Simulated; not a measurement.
## Simulated STM of Cr(110)-(rectangular two-atom cell)-Pb surface alloy

What would an STM show on Cr(110)-(rectangular two-atom cell)-Pb surface alloy at several biases?

Method: plane-wave DFT, LDA, built-in PAW, in the first sound run; inputs show where later runs differ.

### Step 1. Starting point

The cell holds 8 atoms: 7 Cr and 1 Pb. Cell: a = 4.073 Å, b = 2.880 Å, c = 23.521 Å, α = 90.0°, β = 90.0°, γ = 90.0°. Vacuum lies along c.

### Step 2. Relaxing the slab

The structure is relaxed first, because levels and dipoles at a surface follow the positions of the outer atoms.

Contents of input.yaml:

```yaml
crystal:
  lattice:
    - [4.0729350596, 0.0, 0.0]
    - [0.0, 2.88, 0.0]
    - [0.0, 0.0, 23.5214025895]
  atoms:
    - { symbol: Cr, position: [0.0, 0.0, 0.3613730077] }
    - { symbol: Cr, position: [0.5, 0.5, 0.3613730077] }
    - { symbol: Cr, position: [0.0, 0.5, 0.4479523485] }
    - { symbol: Cr, position: [0.5, 0.0, 0.4479523485] }
    - { symbol: Cr, position: [0.0, 0.0, 0.5345316892] }
    - { symbol: Cr, position: [0.5, 0.5, 0.5345316892] }
    - { symbol: Cr, position: [0.0, 0.5, 0.62111103] }
    - { symbol: Pb, position: [0.5, 0.0, 0.6386269923] }
kpoints:
  mp_grid: { grid: [7, 10, 1] }
hamiltonian:
  xc: lda
scf:
  occupations: { method: fermi_dirac, width: 0.1 }
  convergence: { dr2_threshold: 1.0e-08 }
efield:
  axis: 3
  dipole_correction: true
  ramp_position: 0.97
  ramp_width: 0.06
relax:
  f_tol: 0.015
  max_steps: 90
  constraints: [{ sites: [0, 1, 2, 3] }]
output:
  write_potential: true
  write_density: true
  volumetric_format: npy
```

Run with:

```
> dft run input.yaml --threads 2 --pin off --max-ram 3072MiB --backend cpu --events-out ev --progress --plain --runs-dir out
```

Numbers of over 12 decimals in the logs are rounded to 6 here.

Output:

```text
Engine: dft, aarch64-unknown-linux-gnu
Pseudopotentials: kind: paw
Pseudopotential: Cr, paw, valence charge 14, recommended cutoff 420 eV (normal), Cr.paw
Pseudopotential: Pb, paw, valence charge 14, recommended cutoff 420 eV (normal), Pb.paw
Functional definition: SPW92
  exchange = slater_x
  correlation = pw_c
Crystal: 8 atoms, lattice volume = 275.907 Å³
Basis set: ecut = 420 eV, 5407 PW (Γ)
Bands: 68, of which v1, the nominal top of the filled ones, is band 56 counted from 1 (55 counted from 0)
Symmetry: 4 space group operations
Space group: Pmm2 (ITA 25), of the structure as read, at distance tolerance 6.5e-5 Å
k-points: 24 of 70
Non-local potential: Cr, projectors of the file, l = 0: 3, l = 1: 2, l = 2: 3, l = 3: 1
Non-local potential: Pb, projectors of the file, l = 0: 2, l = 1: 2, l = 2: 2, l = 3: 2
PAW form: soft (Blöchl's): semilocal exchange-correlation on the pseudo side does not see the compensation charge
PAW frozen core: Cr, regenerated for the run's functional, and the local potential with it (the file was generated under x = pbe(κ = 0.804, μ = 0.219515), c = pbe(β = 0.066725))
PAW frozen core: Pb, regenerated for the run's functional, and the local potential with it (the file was generated under x = pbe(κ = 0.804, μ = 0.219515), c = pbe(β = 0.066725))
PAW one-centre angular grid: Cr, 590 points (default); XC on 64 Gauss nodes
PAW one-centre angular grid: Pb, 590 points (default); XC on 64 Gauss nodes
Initial density: superposition of atomic densities (neutral atoms: chi_scale 0, normalization atom), corrected by the library's trained network
Initial wavefunctions: pseudopotential atomic-orbital guess
Functional: x = slater, c = lda
SCF iter   1: F=—  HF=-34857.808807 eV  |F-HF|=—  |Δ(HF+E_count)|=         —  Δρ=1.06e-2  dr2=5.64e-1  ethr=1.77e-3  p=0.022 e·Å  D=1.46e-2 V/Å  ΔV_dip=-0.34 eV  dr2_dipole=1.61e-1  V_vac-E_F(+/−)=4.35/4.69 eV  ⟨swp⟩=8.1  Hψ=7561  notcnv=0
efield: sawtooth ramp at fractional position 0.9700 (set: `efield.ramp_position`, or a place that a band, a saddle search or an elastic batch's reference lends), width 0.0600; the density the first Hamiltonian is built on has a dipole p = 0.022 e·Å; the dipole correction subtracts the counter field D = 1.46e-2 V/Å, which shifts the + side's vacuum level by -0.34 eV against the − side's; the planar-averaged density in the ramp window peaks in size at 9.0e-5 e/Å³
preconditioner: auto → LDOS  [metal: Δε(μ)=0.035 eV  Ē_g=5.917 eV  σ=0.100 eV  W_gap=0.09  n_scr=56 (ndim 8)  ℏωp=16.7 eV  f_vac=0.572  D(μ)=8.43/eV (n_scr^D=56)  β→1.0]
SCF iter   2: F=—  HF=-34857.837868 eV  |F-HF|=—  |Δ(HF+E_count)|=   2.91e-2  Δρ=1.64e-2  dr2=9.14e-1  ethr=5.04e-4  p=0.052 e·Å  D=3.39e-2 V/Å  ΔV_dip=-0.80 eV  dr2_dipole=6.32e-4  V_vac-E_F(+/−)=4.32/5.11 eV  ⟨swp⟩=2.7  Hψ=3297  notcnv=0
SCF iter   3: F=—  HF=-34857.771258 eV  |F-HF|=—  |Δ(HF+E_count)|=   6.66e-2  Δρ=1.87e-3  dr2=1.33e-2  ethr=5.04e-4  p=0.046 e·Å  D=3.05e-2 V/Å  ΔV_dip=-0.72 eV  dr2_dipole=9.75e-4  V_vac-E_F(+/−)=4.33/5.04 eV  ⟨swp⟩=2.4  Hψ=2397  notcnv=0
SCF iter   4: F=—  HF=-34857.770990 eV  |F-HF|=—  |Δ(HF+E_count)|=   2.69e-4  Δρ=1.29e-3  dr2=6.37e-3  ethr=1.19e-5  p=0.050 e·Å  D=3.27e-2 V/Å  ΔV_dip=-0.77 eV  dr2_dipole=1.75e-4  V_vac-E_F(+/−)=4.32/5.08 eV  ⟨swp⟩=2.8  Hψ=2743  notcnv=0
SCF iter   5: F=—  HF=-34857.770667 eV  |F-HF|=—  |Δ(HF+E_count)|=   3.23e-4  Δρ=4.44e-4  dr2=8.65e-4  ethr=5.69e-6  p=0.052 e·Å  D=3.40e-2 V/Å  ΔV_dip=-0.80 eV  dr2_dipole=5.60e-5  V_vac-E_F(+/−)=4.31/5.11 eV  ⟨swp⟩=1.6  Hψ=1774  notcnv=0
SCF iter   6: F=—  HF=-34857.770649 eV  |F-HF|=—  |Δ(HF+E_count)|=   1.83e-5  Δρ=1.86e-4  dr2=1.47e-4  ethr=7.73e-7  p=0.054 e·Å  D=3.52e-2 V/Å  ΔV_dip=-0.83 eV  dr2_dipole=5.41e-6  V_vac-E_F(+/−)=4.30/5.12 eV  ⟨swp⟩=2.0  Hψ=2357  notcnv=0
SCF iter   7: F=—  HF=-34857.770673 eV  |F-HF|=—  |Δ(HF+E_count)|=   2.39e-5  Δρ=9.93e-5  dr2=4.02e-5  ethr=1.31e-7  p=0.054 e·Å  D=3.57e-2 V/Å  ΔV_dip=-0.84 eV  dr2_dipole=1.40e-6  V_vac-E_F(+/−)=4.29/5.13 eV  ⟨swp⟩=2.0  Hψ=2293  notcnv=0
SCF iter   8: F=—  HF=-34857.770669 eV  |F-HF|=—  |Δ(HF+E_count)|=   3.70e-6  Δρ=2.26e-5  dr2=2.78e-6  ethr=3.59e-8  p=0.055 e·Å  D=3.61e-2 V/Å  ΔV_dip=-0.85 eV  dr2_dipole=9.85e-7  V_vac-E_F(+/−)=4.29/5.14 eV  ⟨swp⟩=2.2  Hψ=2130  notcnv=0
SCF iter   9: F=—  HF=-34857.770686 eV  |F-HF|=—  |Δ(HF+E_count)|=   1.65e-5  Δρ=1.12e-5  dr2=4.84e-7  ethr=2.48e-9  p=0.055 e·Å  D=3.62e-2 V/Å  ΔV_dip=-0.85 eV  dr2_dipole=1.72e-8  V_vac-E_F(+/−)=4.29/5.14 eV  ⟨swp⟩=2.7  Hψ=2702  notcnv=0
SCF iter  10: F=—  HF=-34857.770686 eV  |F-HF|=—  |Δ(HF+E_count)|=   2.52e-7  Δρ=5.10e-6  dr2=9.22e-8  ethr=4.33e-10  p=0.055 e·Å  D=3.63e-2 V/Å  ΔV_dip=-0.85 eV  dr2_dipole=1.22e-8  V_vac-E_F(+/−)=4.29/5.14 eV  ⟨swp⟩=2.4  Hψ=2481  notcnv=0
SCF iter  11: F=—  HF=-34857.770686 eV  |F-HF|=—  |Δ(HF+E_count)|=   3.56e-8  Δρ=1.36e-6  dr2=1.23e-8  ethr=8.23e-11  p=0.055 e·Å  D=3.63e-2 V/Å  ΔV_dip=-0.85 eV  dr2_dipole=1.10e-9  V_vac-E_F(+/−)=4.29/5.14 eV  ⟨swp⟩=2.5  Hψ=2407  notcnv=0
SCF iter  12: F=-34857.770686 eV  HF=-34857.770686 eV  |F-HF|=2.33e-10  |Δ(HF+E_count)|=   2.36e-9  Δρ=7.31e-7  dr2=2.80e-9  ethr=8.93e-12  p=0.055 e·Å  D=3.63e-2 V/Å  ΔV_dip=-0.85 eV  dr2_dipole=3.61e-10  V_vac-E_F(+/−)=4.29/5.14 eV  ⟨swp⟩=9.7  Hψ=11043  notcnv=0
SCF 1 converged in 12 iterations: F = -34857.770686 eV  dr2 = 2.80e-9
  greatest PAW one-centre occupation: 1.000 electrons in one spin orbital (limit 2), on the Cr atom at site 2 (counted from 0), in its partial waves of l = 0
relax step   1: F+E_penalty+E_count = -34857.77068580 eV  Δ(F+E_penalty+E_count) = +0.000e0 eV  max|allowed force component| = 1.962e0 eV/Å  Δτ_max = 0.0000 Å  (12 SCF iters, accepted)
Initial density: handed on by an earlier stage of this run
Initial wavefunctions: those handed on with the density
SCF iter   1: F=—  HF=-34858.560947 eV  |F-HF|=—  |Δ(HF+E_count)|=         —  Δρ=3.87e-2  dr2=1.52e1  ethr=3.10e-3  p=0.055 e·Å  D=3.63e-2 V/Å  ΔV_dip=-0.85 eV  dr2_dipole=3.19e0  V_vac-E_F(+/−)=4.24/5.09 eV  ⟨swp⟩=5.8  Hψ=5106  notcnv=0
efield: sawtooth ramp at fractional position 0.9700 (set: `efield.ramp_position`, or a place that a band, a saddle search or an elastic batch's reference lends), width 0.0600; the density the first Hamiltonian is built on has a dipole p = 0.055 e·Å; the dipole correction subtracts the counter field D = 3.63e-2 V/Å, which shifts the + side's vacuum level by -0.85 eV against the − side's; the planar-averaged density in the ramp window peaks in size at 7.1e-6 e/Å³
[...]
SCF iter  10: F=—  HF=-34858.417615 eV  |F-HF|=—  |Δ(HF+E_count)|=   1.44e-7  Δρ=2.17e-6  dr2=1.72e-8  ethr=8.93e-12  p=0.067 e·Å  D=4.42e-2 V/Å  ΔV_dip=-1.04 eV  dr2_dipole=8.45e-10  V_vac-E_F(+/−)=4.14/5.17 eV  ⟨swp⟩=11.4  Hψ=12958  notcnv=0
SCF iter  11: F=-34858.417615 eV  HF=-34858.417615 eV  |F-HF|=2.69e-10  |Δ(HF+E_count)|=   9.25e-9  Δρ=5.17e-7  dr2=1.18e-9  ethr=8.93e-12  p=0.067 e·Å  D=4.42e-2 V/Å  ΔV_dip=-1.04 eV  dr2_dipole=2.14e-11  V_vac-E_F(+/−)=4.14/5.17 eV  ⟨swp⟩=9.8  Hψ=10596  notcnv=0
SCF 3 converged in 11 iterations: F = -34858.417615 eV  dr2 = 1.18e-9
relax step   3: F+E_penalty+E_count = -34858.41761496 eV  Δ(F+E_penalty+E_count) = -2.004e-1 eV  max|allowed force component| = 4.706e-1 eV/Å  Δτ_max = 0.1949 Å  (11 SCF iters, accepted)
[...]
relax step   4: F+E_penalty+E_count = -34858.44629838 eV  Δ(F+E_penalty+E_count) = -2.868e-2 eV  max|allowed force component| = 1.086e-1 eV/Å  Δτ_max = 0.0951 Å  (10 SCF iters, accepted)
[...]
relax step   5: F+E_penalty+E_count = -34858.44715707 eV  Δ(F+E_penalty+E_count) = -8.587e-4 eV  max|allowed force component| = 2.153e-2 eV/Å  Δτ_max = 0.0096 Å  (8 SCF iters, accepted)
SCF iter   1: F=—  HF=-34858.447571 eV  |F-HF|=—  |Δ(HF+E_count)|=         —  Δρ=7.10e-4  dr2=5.46e-3  ethr=9.61e-5  p=0.068 e·Å  D=4.46e-2 V/Å  ΔV_dip=-1.05 eV  dr2_dipole=6.76e-4  V_vac-E_F(+/−)=4.12/5.17 eV  ⟨swp⟩=2.0  Hψ=2796  notcnv=0
efield: sawtooth ramp at fractional position 0.9700 (set: `efield.ramp_position`, or a place that a band, a saddle search or an elastic batch's reference lends), width 0.0600; the density the first Hamiltonian is built on has a dipole p = 0.068 e·Å; the dipole correction subtracts the counter field D = 4.46e-2 V/Å, which shifts the + side's vacuum level by -1.05 eV against the − side's; the planar-averaged density in the ramp window peaks in size at 1.1e-5 e/Å³
preconditioner: auto → LDOS  [metal: Δε(μ)=0.003 eV  Ē_g=6.003 eV  σ=0.100 eV  W_gap=0.01  n_scr=56 (ndim 8)  ℏωp=16.7 eV  f_vac=0.570  D(μ)=10.01/eV (n_scr^D=70)  β→1.0]
SCF iter   2: F=—  HF=-34858.447360 eV  |F-HF|=—  |Δ(HF+E_count)|=   2.12e-4  Δρ=3.33e-4  dr2=3.49e-4  ethr=4.88e-6  p=0.068 e·Å  D=4.44e-2 V/Å  ΔV_dip=-1.05 eV  dr2_dipole=9.96e-6  V_vac-E_F(+/−)=4.13/5.18 eV  ⟨swp⟩=2.0  Hψ=2316  notcnv=0
SCF iter   3: F=—  HF=-34858.447313 eV  |F-HF|=—  |Δ(HF+E_count)|=   4.68e-5  Δρ=2.58e-4  dr2=2.25e-4  ethr=3.12e-7  p=0.068 e·Å  D=4.47e-2 V/Å  ΔV_dip=-1.05 eV  dr2_dipole=3.73e-6  V_vac-E_F(+/−)=4.13/5.18 eV  ⟨swp⟩=2.4  Hψ=2982  notcnv=0
SCF iter   4: F=—  HF=-34858.447297 eV  |F-HF|=—  |Δ(HF+E_count)|=   1.62e-5  Δρ=6.01e-5  dr2=2.71e-5  ethr=2.01e-7  p=0.068 e·Å  D=4.47e-2 V/Å  ΔV_dip=-1.05 eV  dr2_dipole=4.49e-6  V_vac-E_F(+/−)=4.13/5.18 eV  ⟨swp⟩=2.3  Hψ=2374  notcnv=0
SCF iter   5: F=—  HF=-34858.447291 eV  |F-HF|=—  |Δ(HF+E_count)|=   5.69e-6  Δρ=1.91e-5  dr2=3.27e-6  ethr=2.42e-8  p=0.068 e·Å  D=4.47e-2 V/Å  ΔV_dip=-1.05 eV  dr2_dipole=6.67e-7  V_vac-E_F(+/−)=4.13/5.18 eV  ⟨swp⟩=1.8  Hψ=2196  notcnv=0
SCF iter   6: F=—  HF=-34858.447296 eV  |F-HF|=—  |Δ(HF+E_count)|=   4.85e-6  Δρ=7.93e-6  dr2=2.18e-7  ethr=2.92e-9  p=0.068 e·Å  D=4.47e-2 V/Å  ΔV_dip=-1.05 eV  dr2_dipole=1.85e-8  V_vac-E_F(+/−)=4.13/5.18 eV  ⟨swp⟩=2.1  Hψ=2178  notcnv=0
SCF iter   7: F=—  HF=-34858.447296 eV  |F-HF|=—  |Δ(HF+E_count)|=   4.61e-8  Δρ=1.87e-6  dr2=1.06e-8  ethr=1.94e-10  p=0.068 e·Å  D=4.47e-2 V/Å  ΔV_dip=-1.05 eV  dr2_dipole=1.75e-10  V_vac-E_F(+/−)=4.13/5.18 eV  ⟨swp⟩=2.6  Hψ=2844  notcnv=0
SCF iter   8: F=-34858.447296 eV  HF=-34858.447296 eV  |F-HF|=3.06e-10  |Δ(HF+E_count)|=   1.04e-8  Δρ=8.98e-7  dr2=3.17e-9  ethr=8.93e-12  p=0.068 e·Å  D=4.47e-2 V/Å  ΔV_dip=-1.05 eV  dr2_dipole=6.72e-12  V_vac-E_F(+/−)=4.13/5.18 eV  ⟨swp⟩=10.7  Hψ=11858  notcnv=0
SCF 6 converged in 8 iterations: F = -34858.447296 eV  dr2 = 3.17e-9
relax step   6: F+E_penalty+E_count = -34858.44729597 eV  Δ(F+E_penalty+E_count) = -1.389e-4 eV  max|allowed force component| = 8.738e-3 eV/Å  Δτ_max = 0.0145 Å  (8 SCF iters, accepted)
NSCF: frozen V_eff on 24 k-points
the band table was solved once a step of the walk had ended and its energy, with any forces and stress, was formed, with the checks that follow a solve (6953 applications of the Hamiltonian). They found nothing against the state; the energy, forces and stress were not computed again (output.eigenvalues in the input reference)
WARN: The output density's exchange-correlation potential varies sharply where the density is thin. Do not read a vacuum level from v_tot or v_xc, or from such a field of the output density. On a cell that repeats whose density bears no net charge and no dipole along the vacuum's axis use v_es (v_loc + v_h of the components); under efield.dipole_correction with no amplitude use v_es + v_field, which holds any externa [...]
SCF converged after 8 iterations
Free energy (F): -34858.447296 eV
Harris-Foulkes:  -34858.447296 eV  (|F-HF|=3.06e-10)
Internal energy: -34858.122165 eV  (E = F + TS)
E sigma→0 (E₀):  -34858.284731 eV
Entropy (-TS):   -0.325131 eV (-40.641 meV/atom)
Fermi energy:    3.981087 eV
Dipole field:    D = 0.044734 V/Å  (p = 0.068209 e·Å, saw-weighted, corrected)
Work function:   Φ+ = 4.1263 eV   Φ− = 5.1785 eV
Levels:          The Fermi level and band energies are counted from a zero that moves with the ramp; work functions are not
--- Per-component energies (eV) ---
  E_band       = -2616.411545
  E_kinetic    = 2701.249359
  E_local      = -174002.432567  (includes V_loc(G=0)·N_el)
  E_nonlocal   = 944.309994
  E_hartree    = 85574.694802
  E_xc         = -1189.327793
  E_vxc        = -1378.097301  (∫ρ·V_xc dr)
  E_paw        = -18097.070644  (= ΣΔE_a)
  E_vpaw       = -2031.977944  (= ΣTr[D̂ρ^β])
  E_aug_tail   = 0.002421  (compensation charges beyond the density's cutoff)
  E_efield     = 0.001526  (sawtooth field / dipole correction)
  E_vefield    = 1.142672  (∫n·V_field dr)
  E_ewald      = 69207.972577
  E_core_change = 2.478160  (= ΣΔE_core)
  E_smearing   = -0.325131  (= −TS)
  E_closure    = -0.000000  (closes the sum)
  Σ components = -34858.447296   (vs F -34858.447296, Δ=0.00e0)
--- Forces (eV/Å), atoms counted from 1 ---
  atom   1  Cr     0.00000000     0.00000000     1.23200473
  atom   2  Cr     0.00000000     0.00000000     1.18618104
  atom   3  Cr     0.00000000    -0.00000000    -1.59588486
  atom   4  Cr     0.00000000    -0.00000000    -0.81853333
  atom   5  Cr     0.00000000     0.00000000     0.00872616
  atom   6  Cr     0.00000000     0.00000000     0.00048173
  atom   7  Cr     0.00000000    -0.00000000    -0.00438114
  atom   8  Pb     0.00000000    -0.00000000    -0.00873813
  max |Σ_I F_I| component: 1.44e-4 eV/Å
--- Band table (eV; the first three rows and the last of 24) ---
  k-point 0: bands = [... 52 lower, 3.4337, 3.6308, 4.1743, 4.4179, 4.5631, 4.6484, 4.7256, 4.9581, ... 8 higher]
  k-point 1: bands = [... 52 lower, 3.2665, 3.6579, 3.9509, 4.2860, 4.4585, 4.6070, 4.8643, 4.9898, ... 8 higher]
  k-point 2: bands = [... 52 lower, 3.1720, 3.4196, 3.8153, 3.8760, 4.3054, 4.4657, 4.6572, 4.9372, ... 8 higher]
  k-point 23: bands = [... 52 lower, 3.5013, 3.9204, 3.9554, 4.5648, 4.6562, 4.8942, 5.0219, 5.0620, ... 8 higher]
--- Relaxed structure (6 steps of the walk, 6 accepted, 0 SCFs on fresh bases) ---
  F+E_penalty+E_count = -34858.44729597 eV   max|allowed force component| = 8.738e-3 eV/Å
  atoms:
    - { symbol: Cr, position: [0.0, 0.0, 0.3613730077] }
    - { symbol: Cr, position: [0.5, 0.500000, 0.3613730077] }
    - { symbol: Cr, position: [0.0, 0.500000, 0.4479523485] }
    - { symbol: Cr, position: [0.5, 0.0, 0.4479523485] }
    - { symbol: Cr, position: [0.0, -2.730602065730257e-18, 0.528509] }
    - { symbol: Cr, position: [0.5, 0.500000, 0.529752] }
    - { symbol: Cr, position: [0.0, 0.500000, 0.600219] }
    - { symbol: Pb, position: [0.5, 3.119329891407645e-18, 0.645507] }
```

Wall time 2.7 min (2 threads of Arm Neoverse V2, shared host); peak memory 0.69 GiB; 5.4 min of CPU time.

This run has no spin polarisation, although Cr can carry a moment.

Relaxation path:

| step | energy less that of the first step (eV) | largest force component (eV/Å) |
| --- | --- | --- |
| 1 | 0.0000 | 1.9616 |
| 2 | -0.4465 | 1.4605 |
| 3 | -0.6469 | 0.4706 |
| 4 | -0.6756 | 0.1086 |
| 5 | -0.6765 | 0.0215 |
| 6 | -0.6766 | 0.0087 |

Forces are held to the 4 operations that the run works with; a distortion that breaks them can't arise in this run.

The atoms that moved most (Å):

| atom | dx | dy | dz | length |
| --- | --- | --- | --- | --- |
| Cr7 | 0.000 | 0.000 | -0.491 | 0.491 |
| Pb8 | 0.000 | 0.000 | 0.162 | 0.162 |
| Cr5 | 0.000 | 0.000 | -0.142 | 0.142 |
| Cr6 | 0.000 | 0.000 | -0.112 | 0.112 |

This step gave:

```yaml
energy_at_zero_smearing: -34858.2847 eV
work_function_upper_face: 4.126 eV
work_function_lower_face: 5.179 eV
dipole_along_the_normal: 0.06821 e·Å
step_between_the_vacuum_levels: -1.052 eV
```

The relaxation took 6 steps and lowered the energy by 0.68 eV; the largest force on the free atoms ends at 0.0087 eV/Å.

The work function of the upper face is 4.13 eV.

[end of part 1 of 3]

[Logs are printed without paths, hosts, clocks, repeated set-up lines and the standing remarks that a program may print on its own settings, such as how far it seeks lower states.]

[Hosts, paths, dates, database ids (printed as entryN), source tags and the programs' standing remarks are cut or masked in the printed files.]
